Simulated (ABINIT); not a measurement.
# CdS (Greenockite): a self-consistent loop beyond G0W0, cycle by cycle, part 3 of 4

Aim: iterate the self-energy on CdS (Greenockite) and follow the gap from cycle to cycle.

ABINIT 10.8.3; PBE and many-body steps on it, plane waves. Known limits of the many-body steps: not at the basis limit; no spin-orbit coupling; coarse k mesh.

So far. Step 11 (Self-consistent COHSEX, cycle 3): Against the cycle before, the gap moves by +0.080 eV.

The database entry behind the starting cell differs from later determinations by our own check (about 0.35 % long), so it need not match the best structure at ambient conditions.

### Step 14. Self-consistent COHSEX, cycle 4

This step: self-consistent COHSEX on PBE, plane waves, norm-conserving pseudopotentials.

File run.abi:

```
acell 3*1.0 Angstrom
rprim 
  4.149999999997 0.000000000001 0.000000000000
  -2.074999999999 3.594005425702 0.000000000000
  0.000000000000 0.000000000000 6.737000000000
ntypat 2
znucl 48 16
natom 4
typat 1 1 2 2
xred 
  0.333333333333 0.666666666667 0.000000000000
  0.666666666667 0.333333333333 0.500000000000
  0.333333333333 0.666666666667 0.375000000000
  0.666666666667 0.333333333333 0.875000000000
pp_dirpath "pseudos"
pseudos "Cd.upf, S.upf"
ecut 47
ngkpt 3 3 2
nshiftk 1
shiftk 0 0 0
kptopt 1
chksymbreak 0
istwfk *1
occopt 1
irdwfk 1
optdriver 4
nband 67
gwcalctyp 27
ecutsigx 47
symsigma 0
nkptgw 6
kptgw 
  0.0000000000 0.0000000000 0.0000000000
  0.3333333333 0.0000000000 0.0000000000
  0.3333333333 0.3333333333 0.0000000000
  0.0000000000 0.0000000000 0.5000000000
  0.3333333333 0.0000000000 0.5000000000
  0.3333333333 0.3333333333 0.5000000000
bdgw 
  11 34
  11 34
  11 34
  11 34
  11 34
  11 34
ecuteps 3.2
irdscr 1
irdqps 1
rhoqpmix 0.3
indata_prefix "in"
outdata_prefix "out"
tmpdata_prefix "tmp"
```

Started as:

```bash
$ OMP_NUM_THREADS=1 mpirun -n 4 abinit run.abi > log
```

Output:

```text
.Version 10.8.3 of ABINIT. v10.8.2 released Aug 2026.

 Symmetries : space group P6_3 m c (#186); Bravais hP (primitive hexag.)
[... echo of the input left out ...]
== DATASET  1 ==================================================================
-   mpi_nproc: 4, omp_nthreads: 1 (-1 if OMP is not activated)

--- !DatasetInfo
iteration_state: {dtset: 1, }
dimensions: {natom: 4, nkpt: 6, mband: 67, nsppol: 1, nspinor: 1, nspden: 1, mpw: 10458, }
cutoff_energies: {ecut:  47.0, pawecutdg:  -1.0, }
[...]
.  kptgw no:  4; Maximum DeltaE = (   0.010   0.000) for band index: 10
.  kptgw no:  5; Maximum DeltaE = (   0.015   0.000) for band index:  8
.  kptgw no:  6; Maximum DeltaE = (   0.020  -0.000) for band index:  6

== END DATASET(S) ==============================================================
================================================================================

 -outvars: echo values of variables after computation  --------
           etotal      0.0000000000E+00
            nband          67
             nkpt           6
          spgroup         186
 [... the other variables as echoed above ...]

 Calculation completed.
```

Wall time 70 s (4 MPI ranks of Arm Neoverse V1, shared host); peak memory 2.5 GiB.

This step gave:

* quasiparticle gap on the mesh: 3.209 eV
* gap of the density functional on the mesh: 1.196 eV
* k of the valence top: 0, 0, 0
* k of the conduction bottom: 0, 0, 0
* least direct quasiparticle gap on the computed points: 3.209 eV

Against the cycle before, the gap moves by −0.033 eV.

### Step 15. Screening, 3×3×2 mesh, 67 bands, screening to 87.1 eV

This step: RPA screening on PBE, plane waves, norm-conserving pseudopotentials.

File run.abi:

```
acell 3*1.0 Angstrom
rprim 
  4.149999999997 0.000000000001 0.000000000000
  -2.074999999999 3.594005425702 0.000000000000
  0.000000000000 0.000000000000 6.737000000000
ntypat 2
znucl 48 16
natom 4
typat 1 1 2 2
xred 
  0.333333333333 0.666666666667 0.000000000000
  0.666666666667 0.333333333333 0.500000000000
  0.333333333333 0.666666666667 0.375000000000
  0.666666666667 0.333333333333 0.875000000000
pp_dirpath "pseudos"
pseudos "Cd.upf, S.upf"
ecut 47
ngkpt 3 3 2
nshiftk 1
shiftk 0 0 0
kptopt 1
chksymbreak 0
istwfk *1
occopt 1
irdwfk 1
optdriver 3
nband 67
ecuteps 3.2
inclvkb 2
awtr 1
symchi 1
gwcalctyp 27
nfreqre 1
nfreqim 0
mbpt_sciss 2.148 eV
nqptdm 1
qptdm 
  0 0 0
indata_prefix "in"
outdata_prefix "out"
tmpdata_prefix "tmp"
```

Output:

```text
.Version 10.8.3 of ABINIT. v10.8.2 released Aug 2026.

 Symmetries : space group P6_3 m c (#186); Bravais hP (primitive hexag.)
[... echo of the input left out ...]
== DATASET  1 ==================================================================
-   mpi_nproc: 4, omp_nthreads: 1 (-1 if OMP is not activated)

--- !DatasetInfo
iteration_state: {dtset: 1, }
dimensions: {natom: 4, nkpt: 6, mband: 67, nsppol: 1, nspinor: 1, nspden: 1, mpw: 10458, }
cutoff_energies: {ecut:  47.0, pawecutdg:  -1.0, }
[...]
[... chi0 elements left out ...]
 For q-point:  0.000010 0.000020 0.000030
  dielectric constant =   7.2404
  dielectric constant without local fields =   7.6878

  Average fulfillment of the sum rule on Im[epsilon] for q-point    1 :     32.89  [%]
[... wings left out ...]
== END DATASET(S) ==============================================================
================================================================================

 -outvars: echo values of variables after computation  --------
           etotal      0.0000000000E+00
            nband          67
             nkpt           6
          spgroup         186
 [... the other variables as echoed above ...]

 Calculation completed.
```

Wall time 15 s (4 MPI ranks); peak memory 1.1 GiB.

This step gave:

- ε∞ with local fields, on this mesh, along the program's q direction: 7.240
- the same without local fields: 7.688
- plasma frequency: 26.71 eV
- plane waves in the screening matrix: 185

This screening uses the functional's bands under a rigid shift, the mean opening of the cycle before.

### Step 16. Screening, 3×3×2 mesh, 67 bands, screening to 87.1 eV

This step: RPA screening on PBE from quasiparticle energies and orbitals, plane waves, norm-conserving pseudopotentials.

run.abi: that of step 15 with these lines changed.

```diff
@@ -34,6 +34,10 @@
 nfreqim 0
-mbpt_sciss 2.148 eV
-nqptdm 1
+irdqps 1
+nqptdm 5
 qptdm 
-  0 0 0
+  0.3333333333 0.0000000000 0.0000000000
+  0.3333333333 0.3333333333 0.0000000000
+  0.0000000000 0.0000000000 0.5000000000
+  0.3333333333 0.0000000000 0.5000000000
+  0.3333333333 0.3333333333 0.5000000000
 indata_prefix "in"
```

File mrgscr.stdin:

```
2
merged
q0_SCR
out_SCR
1
```

Started as:

```bash
$ OMP_NUM_THREADS=1 mpirun -n 4 abinit run.abi > log; mrgscr < mrgscr.stdin
```

Output:

```text
.Version 10.8.3 of ABINIT. v10.8.2 released Aug 2026.

 Symmetries : space group P6_3 m c (#186); Bravais hP (primitive hexag.)
[... echo of the input left out ...]
== DATASET  1 ==================================================================
-   mpi_nproc: 4, omp_nthreads: 1 (-1 if OMP is not activated)

--- !DatasetInfo
iteration_state: {dtset: 1, }
dimensions: {natom: 4, nkpt: 6, mband: 67, nsppol: 1, nspinor: 1, nspden: 1, mpw: 10458, }
cutoff_energies: {ecut:  47.0, pawecutdg:  -1.0, }
[...]
q-point number  1        q = ( 0.333333, 0.000000, 0.000000) [r.l.u.]
--------------------------------------------------------------------------------
[... chi0 elements left out ...]
  Average fulfillment of the sum rule on Im[epsilon] for q-point    2 :     38.84  [%]

--------------------------------------------------------------------------------
  q-point number  2        q = ( 0.333333, 0.333333, 0.000000) [r.l.u.]
--------------------------------------------------------------------------------
[... chi0 elements left out ...]
  Average fulfillment of the sum rule on Im[epsilon] for q-point    3 :     35.79  [%]

 [... 3 further q-points ...]
```

It took 11 s on 4 MPI ranks; peak memory 1 GiB.

This step gave:

```yaml
plasma_frequency: 26.71 eV
plane_waves_in_the_screening_matrix: 185
```

This screening reads the quasiparticle levels of the cycle before.

### Step 17. Self-consistent COHSEX, cycle 5

This step: self-consistent COHSEX on PBE, plane waves, norm-conserving pseudopotentials.

run.abi: that of step 16 with these lines changed.

```diff
@@ -25,14 +25,10 @@
 irdwfk 1
-optdriver 3
+optdriver 4
 nband 67
-ecuteps 3.2
-inclvkb 2
-awtr 1
-symchi 1
 gwcalctyp 27
-nfreqre 1
-nfreqim 0
-irdqps 1
-nqptdm 5
-qptdm 
+ecutsigx 47
+symsigma 0
+nkptgw 6
+kptgw 
+  0.0000000000 0.0000000000 0.0000000000
   0.3333333333 0.0000000000 0.0000000000
@@ -42,2 +38,13 @@
   0.3333333333 0.3333333333 0.5000000000
+bdgw 
+  11 34
+  11 34
+  11 34
+  11 34
+  11 34
+  11 34
+ecuteps 3.2
+irdscr 1
+irdqps 1
+rhoqpmix 0.3
 indata_prefix "in"
```

Started as:

```bash
$ OMP_NUM_THREADS=1 mpirun -n 4 abinit run.abi > log
```

Output:

```text
.Version 10.8.3 of ABINIT. v10.8.2 released Aug 2026.

 Symmetries : space group P6_3 m c (#186); Bravais hP (primitive hexag.)
[... echo of the input left out ...]
== DATASET  1 ==================================================================
-   mpi_nproc: 4, omp_nthreads: 1 (-1 if OMP is not activated)

--- !DatasetInfo
iteration_state: {dtset: 1, }
dimensions: {natom: 4, nkpt: 6, mband: 67, nsppol: 1, nspinor: 1, nspden: 1, mpw: 10458, }
cutoff_energies: {ecut:  47.0, pawecutdg:  -1.0, }
[...]
.  kptgw no:  4; Maximum DeltaE = (  -0.010   0.000) for band index: 16
.  kptgw no:  5; Maximum DeltaE = (  -0.013   0.000) for band index: 16
.  kptgw no:  6; Maximum DeltaE = (  -0.014  -0.000) for band index: 16

== END DATASET(S) ==============================================================
================================================================================

 -outvars: echo values of variables after computation  --------
           etotal      0.0000000000E+00
            nband          67
             nkpt           6
          spgroup         186
 [... the other variables as echoed above ...]

 Calculation completed.
```

It took 70 s on 4 MPI ranks; peak memory 2.5 GiB; 4.7 min of CPU time.

This step gave:

| Property | Result |
| --- | --- |
| quasiparticle gap on the mesh | 3.162 eV |
| gap of the density functional on the mesh | 1.196 eV |
| k of the valence top | 0, 0, 0 |
| k of the conduction bottom | 0, 0, 0 |
| least direct quasiparticle gap on the computed points | 3.162 eV |

Against the cycle before, the gap moves by −0.047 eV.

### Step 18. Screening, 3×3×2 mesh, 67 bands, screening to 87.1 eV

This step: RPA screening on PBE, plane waves, norm-conserving pseudopotentials.

File run.abi:

```
acell 3*1.0 Angstrom
rprim 
  4.149999999997 0.000000000001 0.000000000000
  -2.074999999999 3.594005425702 0.000000000000
  0.000000000000 0.000000000000 6.737000000000
ntypat 2
znucl 48 16
natom 4
typat 1 1 2 2
xred 
  0.333333333333 0.666666666667 0.000000000000
  0.666666666667 0.333333333333 0.500000000000
  0.333333333333 0.666666666667 0.375000000000
  0.666666666667 0.333333333333 0.875000000000
pp_dirpath "pseudos"
pseudos "Cd.upf, S.upf"
ecut 47
ngkpt 3 3 2
nshiftk 1
shiftk 0 0 0
kptopt 1
chksymbreak 0
istwfk *1
occopt 1
irdwfk 1
optdriver 3
nband 67
ecuteps 3.2
inclvkb 2
awtr 1
symchi 1
gwcalctyp 27
nfreqre 1
nfreqim 0
mbpt_sciss 2.105 eV
nqptdm 1
qptdm 
  0 0 0
indata_prefix "in"
outdata_prefix "out"
tmpdata_prefix "tmp"
```

Output:

```text
.Version 10.8.3 of ABINIT. v10.8.2 released Aug 2026.

 Symmetries : space group P6_3 m c (#186); Bravais hP (primitive hexag.)
[... echo of the input left out ...]
== DATASET  1 ==================================================================
-   mpi_nproc: 4, omp_nthreads: 1 (-1 if OMP is not activated)

--- !DatasetInfo
iteration_state: {dtset: 1, }
dimensions: {natom: 4, nkpt: 6, mband: 67, nsppol: 1, nspinor: 1, nspden: 1, mpw: 10458, }
cutoff_energies: {ecut:  47.0, pawecutdg:  -1.0, }
[...]
[... chi0 elements left out ...]
 For q-point:  0.000010 0.000020 0.000030
  dielectric constant =   7.2944
  dielectric constant without local fields =   7.7453

  Average fulfillment of the sum rule on Im[epsilon] for q-point    1 :     32.81  [%]
[... wings left out ...]
== END DATASET(S) ==============================================================
================================================================================

 -outvars: echo values of variables after computation  --------
           etotal      0.0000000000E+00
            nband          67
             nkpt           6
          spgroup         186
 [... the other variables as echoed above ...]

 Calculation completed.
```

Wall time 15 s (4 MPI ranks); peak memory 1.1 GiB; 58 s of CPU time.

Numbers from this step:

```
ε∞ with local fields, on this mesh, along the program's q direction : 7.294
the same without local fields                                       : 7.745
plasma frequency                                                    : 26.71 eV
plane waves in the screening matrix                                 : 185
```

This screening uses the functional's bands under a rigid shift, the mean opening of the cycle before.

### Step 19. Screening, 3×3×2 mesh, 67 bands, screening to 87.1 eV

This step: RPA screening on PBE from quasiparticle energies and orbitals, plane waves, norm-conserving pseudopotentials.

run.abi: that of step 18 with these lines changed.

```diff
@@ -34,6 +34,10 @@
 nfreqim 0
-mbpt_sciss 2.105 eV
-nqptdm 1
+irdqps 1
+nqptdm 5
 qptdm 
-  0 0 0
+  0.3333333333 0.0000000000 0.0000000000
+  0.3333333333 0.3333333333 0.0000000000
+  0.0000000000 0.0000000000 0.5000000000
+  0.3333333333 0.0000000000 0.5000000000
+  0.3333333333 0.3333333333 0.5000000000
 indata_prefix "in"
```

mrgscr.stdin is that of step 16.

Started as:

```bash
$ OMP_NUM_THREADS=1 mpirun -n 4 abinit run.abi > log; mrgscr < mrgscr.stdin
```

Output:

```text
.Version 10.8.3 of ABINIT. v10.8.2 released Aug 2026.

 Symmetries : space group P6_3 m c (#186); Bravais hP (primitive hexag.)
[... echo of the input left out ...]
== DATASET  1 ==================================================================
-   mpi_nproc: 4, omp_nthreads: 1 (-1 if OMP is not activated)

--- !DatasetInfo
iteration_state: {dtset: 1, }
dimensions: {natom: 4, nkpt: 6, mband: 67, nsppol: 1, nspinor: 1, nspden: 1, mpw: 10458, }
cutoff_energies: {ecut:  47.0, pawecutdg:  -1.0, }
[...]
q-point number  1        q = ( 0.333333, 0.000000, 0.000000) [r.l.u.]
--------------------------------------------------------------------------------
[... chi0 elements left out ...]
  Average fulfillment of the sum rule on Im[epsilon] for q-point    2 :     38.83  [%]

--------------------------------------------------------------------------------
  q-point number  2        q = ( 0.333333, 0.333333, 0.000000) [r.l.u.]
--------------------------------------------------------------------------------
[... chi0 elements left out ...]
  Average fulfillment of the sum rule on Im[epsilon] for q-point    3 :     35.79  [%]

 [... 3 further q-points ...]
```

The job ended after 11 s (4 MPI ranks; peak memory 1 GiB).

Numbers from this step:

```yaml
plasma_frequency: 26.71 eV
plane_waves_in_the_screening_matrix: 185
```

This screening reads the quasiparticle levels of the cycle before.

### Step 20. Self-consistent COHSEX, cycle 6

This step: self-consistent COHSEX on PBE, plane waves, norm-conserving pseudopotentials.

run.abi: that of step 19 with these lines changed.

```diff
@@ -25,14 +25,10 @@
 irdwfk 1
-optdriver 3
+optdriver 4
 nband 67
-ecuteps 3.2
-inclvkb 2
-awtr 1
-symchi 1
 gwcalctyp 27
-nfreqre 1
-nfreqim 0
-irdqps 1
-nqptdm 5
-qptdm 
+ecutsigx 47
+symsigma 0
+nkptgw 6
+kptgw 
+  0.0000000000 0.0000000000 0.0000000000
   0.3333333333 0.0000000000 0.0000000000
@@ -42,2 +38,13 @@
   0.3333333333 0.3333333333 0.5000000000
+bdgw 
+  11 34
+  11 34
+  11 34
+  11 34
+  11 34
+  11 34
+ecuteps 3.2
+irdscr 1
+irdqps 1
+rhoqpmix 0.3
 indata_prefix "in"
```

Started as:

```bash
$ OMP_NUM_THREADS=1 mpirun -n 4 abinit run.abi > log
```

Output:

```text
.Version 10.8.3 of ABINIT. v10.8.2 released Aug 2026.

 Symmetries : space group P6_3 m c (#186); Bravais hP (primitive hexag.)
[... echo of the input left out ...]
== DATASET  1 ==================================================================
-   mpi_nproc: 4, omp_nthreads: 1 (-1 if OMP is not activated)

--- !DatasetInfo
iteration_state: {dtset: 1, }
dimensions: {natom: 4, nkpt: 6, mband: 67, nsppol: 1, nspinor: 1, nspden: 1, mpw: 10458, }
cutoff_energies: {ecut:  47.0, pawecutdg:  -1.0, }
[...]
.  kptgw no:  4; Maximum DeltaE = (   0.002   0.000) for band index: 15
.  kptgw no:  5; Maximum DeltaE = (   0.001  -0.000) for band index: 16
.  kptgw no:  6; Maximum DeltaE = (  -0.000   0.000) for band index: 15

== END DATASET(S) ==============================================================
================================================================================

 -outvars: echo values of variables after computation  --------
           etotal      0.0000000000E+00
            nband          67
             nkpt           6
          spgroup         186
 [... the other variables as echoed above ...]

 Calculation completed.
```

Elapsed: 70 s, on 4 MPI ranks; peak memory 2.5 GiB.

This step gave:

```
quasiparticle gap on the mesh                         : 3.128 eV
gap of the density functional on the mesh             : 1.196 eV
k of the valence top                                  : 0, 0, 0
k of the conduction bottom                            : 0, 0, 0
least direct quasiparticle gap on the computed points : 3.128 eV
```

Against the cycle before, the gap moves by −0.034 eV.

### Step 21. Screening, 3×3×2 mesh, 67 bands, screening to 87.1 eV

This step: RPA screening on PBE, plane waves, norm-conserving pseudopotentials.

File run.abi:

```
acell 3*1.0 Angstrom
rprim 
  4.149999999997 0.000000000001 0.000000000000
  -2.074999999999 3.594005425702 0.000000000000
  0.000000000000 0.000000000000 6.737000000000
ntypat 2
znucl 48 16
natom 4
typat 1 1 2 2
xred 
  0.333333333333 0.666666666667 0.000000000000
  0.666666666667 0.333333333333 0.500000000000
  0.333333333333 0.666666666667 0.375000000000
  0.666666666667 0.333333333333 0.875000000000
pp_dirpath "pseudos"
pseudos "Cd.upf, S.upf"
ecut 47
ngkpt 3 3 2
nshiftk 1
shiftk 0 0 0
kptopt 1
chksymbreak 0
istwfk *1
occopt 1
irdwfk 1
optdriver 3
nband 67
ecuteps 3.2
inclvkb 2
awtr 1
symchi 1
gwcalctyp 27
nfreqre 1
nfreqim 0
mbpt_sciss 2.075 eV
nqptdm 1
qptdm 
  0 0 0
indata_prefix "in"
outdata_prefix "out"
tmpdata_prefix "tmp"
```

Output:

```text
.Version 10.8.3 of ABINIT. v10.8.2 released Aug 2026.

 Symmetries : space group P6_3 m c (#186); Bravais hP (primitive hexag.)
[... echo of the input left out ...]
== DATASET  1 ==================================================================
-   mpi_nproc: 4, omp_nthreads: 1 (-1 if OMP is not activated)

--- !DatasetInfo
iteration_state: {dtset: 1, }
dimensions: {natom: 4, nkpt: 6, mband: 67, nsppol: 1, nspinor: 1, nspden: 1, mpw: 10458, }
cutoff_energies: {ecut:  47.0, pawecutdg:  -1.0, }
[...]
[... chi0 elements left out ...]
 For q-point:  0.000010 0.000020 0.000030
  dielectric constant =   7.3328
  dielectric constant without local fields =   7.7862

  Average fulfillment of the sum rule on Im[epsilon] for q-point    1 :     32.76  [%]
[... wings left out ...]
== END DATASET(S) ==============================================================
================================================================================

 -outvars: echo values of variables after computation  --------
           etotal      0.0000000000E+00
            nband          67
             nkpt           6
          spgroup         186
 [... the other variables as echoed above ...]

 Calculation completed.
```

Elapsed: 15 s, on 4 MPI ranks; peak memory 1.1 GiB; 58 s of CPU time.

This step gave:

| Item | Value |
| --- | --- |
| ε∞ with local fields, on this mesh, along the program's q direction | 7.333 |
| the same without local fields | 7.786 |
| plasma frequency | 26.71 eV |
| plane waves in the screening matrix | 185 |

This screening uses the functional's bands under a rigid shift, the mean opening of the cycle before.

### Step 22. Screening, 3×3×2 mesh, 67 bands, screening to 87.1 eV

This step: RPA screening on PBE from quasiparticle energies and orbitals, plane waves, norm-conserving pseudopotentials.

run.abi: that of step 21 with these lines changed.

```diff
@@ -34,6 +34,10 @@
 nfreqim 0
-mbpt_sciss 2.075 eV
-nqptdm 1
+irdqps 1
+nqptdm 5
 qptdm 
-  0 0 0
+  0.3333333333 0.0000000000 0.0000000000
+  0.3333333333 0.3333333333 0.0000000000
+  0.0000000000 0.0000000000 0.5000000000
+  0.3333333333 0.0000000000 0.5000000000
+  0.3333333333 0.3333333333 0.5000000000
 indata_prefix "in"
```

mrgscr.stdin is that of step 19.

Started as:

```bash
$ OMP_NUM_THREADS=1 mpirun -n 4 abinit run.abi > log; mrgscr < mrgscr.stdin
```

Output:

```text
.Version 10.8.3 of ABINIT. v10.8.2 released Aug 2026.

 Symmetries : space group P6_3 m c (#186); Bravais hP (primitive hexag.)
[... echo of the input left out ...]
== DATASET  1 ==================================================================
-   mpi_nproc: 4, omp_nthreads: 1 (-1 if OMP is not activated)

--- !DatasetInfo
iteration_state: {dtset: 1, }
dimensions: {natom: 4, nkpt: 6, mband: 67, nsppol: 1, nspinor: 1, nspden: 1, mpw: 10458, }
cutoff_energies: {ecut:  47.0, pawecutdg:  -1.0, }
[...]
q-point number  1        q = ( 0.333333, 0.000000, 0.000000) [r.l.u.]
--------------------------------------------------------------------------------
[... chi0 elements left out ...]
  Average fulfillment of the sum rule on Im[epsilon] for q-point    2 :     38.82  [%]

--------------------------------------------------------------------------------
  q-point number  2        q = ( 0.333333, 0.333333, 0.000000) [r.l.u.]
--------------------------------------------------------------------------------
[... chi0 elements left out ...]
  Average fulfillment of the sum rule on Im[epsilon] for q-point    3 :     35.78  [%]

 [... 3 further q-points ...]
```

Wall time 12 s (4 MPI ranks); peak memory 0.96 GiB; 46 s of CPU time.

Numbers from this step:

| Item | Value |
| --- | --- |
| plasma frequency | 26.71 eV |
| plane waves in the screening matrix | 185 |

This screening reads the quasiparticle levels of the cycle before.

(Continued in part 4 of 4.)

[Paths, hosts, dates, memory and timing lines, banners, echoed tables and standing remarks are left out of the program output.]

[Logs are printed without paths, hosts, clocks, repeated set-up lines and the standing remarks that a program may print on its own settings, such as how far it seeks lower states.]

[Runs of the session that timed out or met a known fault of the program may be left out.]

[Hosts, paths, dates, database ids (printed as entryN), source tags and the programs' standing remarks are cut or masked in the printed files.]

[G0W0 gaps are taken among the corrected bands and points alone; a level outside them can change the order at an edge.]

[Where the unnamed code stands beside ABINIT at settings called matched, ABINIT's density can come from a denser mesh and the files from another edition; pairs whose starting gaps differed by over 0.03 eV were left out, so agreement reads better than it is.]
